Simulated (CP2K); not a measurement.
Consider methyl thiocyanate at its PBE geometry (Å).

```xyz
7

C    -0.9797    0.0064   -0.0210
S     0.4156   -1.1584    0.1533
C     1.7117   -0.0867    0.0469
N     2.6501    0.6139   -0.0233
H    -0.9392    0.5105   -0.9917
H    -1.8807   -0.6165    0.0363
H    -0.9779    0.7307    0.7996
```

Method: CP2K XAS_TDP, all-electron GAPW, PBEh(45%), aug-cc-pVDZ, TDA, GW2X-corrected core level, ZORA, spin–orbit coupling.

Q: Where do the S L₂,₃-edge lines lie, and how strong are they?

Leading lines: S2 168.75 eV. The leading line of an atom is its first one with 35 % of the strongest within 2.5 eV of its lowest line over the strength cut. Core ionisation energies at this level: S2 172.41/172.52/173.58 eV; the 2p½ level lies 1.11 eV above the 2p3/2 pair.

The first six lines of each atom computed with a strength over 0.0003:

```csv
atom,energy (eV),states,"strength, one atom",above the computed threshold
S2 (bonded to 2 C),167.55,1,0.0017,
,167.79,1,0.0019,
,168.51,1,0.0003,
,168.55,1,0.0004,
,168.62,1,0.0015,
,168.63,1,0.0012,
```

Lines are vertical, at one geometry, with no vibrational structure. GW2X ionisation energies and lines can be off by 1 to 2 eV either way, and a good line position may hide errors that cancel. Rydberg lines, and the discretised continuum above threshold, depend on the basis and the box.

The run (CP2K, core-level spectrum, PBEh(45%), all-electron, C2H3NS, 7 atoms, basis aug-cc-pVDZ) took 16 s on 2 threads of Arm Neoverse V1, shared host.

[Banner, clock and machine lines of the logs are left out without a mark of their own.]

[Logs are printed without paths, hosts, clocks, repeated set-up lines and the standing remarks that a program may print on its own settings, such as how far it seeks lower states.]

[Hosts, paths, dates, database ids (printed as entryN), source tags and the programs' standing remarks are cut or masked in the printed files.]
